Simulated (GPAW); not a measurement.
Entries from a set of simulations; values are calculated unless marked as measured.

**Core-hole calculation of the N K edge in wurtzite (GaN)₁₋ₓ(AlN)ₓ at x = 0**

Symmetry: P6_3mc, No. 186, hexagonal system. Conventional cell: a = 3.189 Å, b = 3.189 Å, c = 5.185 Å, α = 90.00°, β = 90.00°, γ = 120.00°. Nearest to Ga lie 4 N at 1.95 Å. Nearest to N lie 4 Ga at 1.95 to 1.96 Å. Farther neighbours and most contacts between anions are not listed. That group holds within 0.01 Å; judged at 0.001 Å it is P3m1 (No. 156).

```yaml
method: X-ray absorption from dipole matrix elements to empty bands, plane-wave PAW revPBE (and 2 further levels or steps)
program: GPAW 26.7.0
settings_of_one_run: absorber element N, edge K, core hole XCH, cutoff 500 eV, 3×3×3 k-mesh, smearing width 0.04 eV, charge keyword -1 e, hole distance 5.185 Å, k mesh spectrum 4×4×5, empty bands 95, core width tabulated 0.1163 eV
cost: 6 runs, 5 min in all on 4 MPI ranks of Arm Neoverse V2, shared host (the runs of this entry)
notes: The holes are only 5.2 Å apart, so the shape is probably not converged with cell size; no larger cell was run here. The mesh is coarse (0.28 Å⁻¹ between points), so small maxima may be mesh ripples.
absorber_and_edge: N K, atom 2 of the ground-state input (counted from 1)
surroundings: 4 Ga at 1.95 Å (tetrahedral)
highest_intensity_below_16_ev: 5.4 eV above the zero, height 3.19
photon_energy_of_the_zero_with_the_added_terms: 399.1 eV (raw 406.9 eV; uncertain by a few eV)
```

The N K edge of atom 2, with 4 Ga at 1.95 Å (tetrahedral), has its highest intensity of the first 16 eV at 5.4 eV above the zero, near 405 eV in photon energy (uncertain by a few eV), 3.2 times the mean level of the first 20 eV (Gaussian full width 0.9 eV up to 4 eV, rising linearly to 3.5 eV at 25 eV). At the N K edge of atom 2 polarisation matters most near 5.5 eV, where the curves differ by 1.0 on this scale.

[Logs are printed without paths, hosts, clocks, repeated set-up lines and the standing remarks that a program may print on its own settings, such as how far it seeks lower states.]

[Hosts, paths, dates, database ids (printed as entryN), source tags and the programs' standing remarks are cut or masked in the printed files.]

[Lists of maxima count a maximum above −3 eV only where it reaches 4 % of the highest in the window and stands out from its surroundings by 2 % of it (1.5 % where it reaches 55 %); shoulders and weaker maxima are passed over, and of the rest the first, up to two pre-edge ones and the few strongest are named.]
